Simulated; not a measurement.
Computed results, one entry a study.

Ho2TeSe2: relaxing a made-up structure. It takes space group Immm (No. 71, orthorhombic). The conventional cell has a = 4.193 Å, b = 5.583 Å, c = 13.081 Å, α = 90.00°, β = 90.00°, γ = 90.00°. Nearest to Ho lie 4 Se at 2.80 to 2.82 Å and 2 Te at 3.03 Å. Nearest to Te lie 4 Ho at 3.03 Å. Se has 4 Ho at 2.80 to 2.82 Å nearest. Farther neighbours and most contacts between anions are not listed. The calculation used DFT, PBEsol, plane-wave PAW, default files, scalar-relativistic, ferromagnetic start, cell and ions relaxed at zero pressure (and 1 further level or step), with cutoff 420 eV, 8×8×8 k-mesh, Fermi-Dirac occupations, smearing width 0.05 eV, collinear spin, starting moments 4 4 0 0 0 μB in one of its runs. The space group, relaxed is Immm and the conventional cell is a = 4.193, b = 5.583, c = 13.081 Å; α = 90.0°, β = 90.0°, γ = 90.0°. The volume per atom is 30.63 Å³ (guess 32.98). The total moment is 7.91 μB in the cell of 5 atoms. It took 2 runs, 5.1 min in all on 4 threads of Intel Xeon Platinum 8488C (Sapphire Rapids), shared host (the runs of this entry). Ho2TeSe2 relaxes to Immm with a = 4.193, b = 5.583 and c = 13.081 Å. The guessed volume was 8 % too large. In doubt: warnings of the run leave room for a lower electronic state, so energies may not be the lowest and differences between runs may mislead; a part-filled 4f shell, where there is one, can sit in one of many states, so energies may not be the lowest and differences between runs may mislead; derivatives with an open 4f shell can jump between states, which bears on forces and vibrations. The run is spin-polarised, with a total moment of 7.91 μB a cell (absolute 7.91). The program's warnings: other magnetic order. The f shell may be open and has no Hubbard U, so its place in energy and the volume are uncertain. Bands cross the Fermi level, so it is a metal or semimetal at this level. Semilocal functionals can close a small real gap, so this isn't settled for compounds with anions. Spin-orbit coupling is left out, which can matter for elements this heavy. The program estimates, without running it, that another magnetic order lies lower than the one relaxed here.

```
Ho Te Se
1.0
    -2.09673    2.79148    6.54065
     2.09673   -2.79148    6.54065
     2.09673    2.79148   -6.54065
Ho Te Se
2 1 2
Direct
  0.16765 0.66765 0.50000
  0.83235 0.33235 0.50000
  0.00000 0.00000 0.00000
  0.31188 0.31188 0.00000
  0.68812 0.68812 0.00000
```

[Logs are printed without paths, hosts, clocks, repeated set-up lines and the standing remarks that a program may print on its own settings, such as how far it seeks lower states.]

[Hosts, paths, dates, database ids (printed as entryN), source tags and the programs' standing remarks are cut or masked in the printed files.]
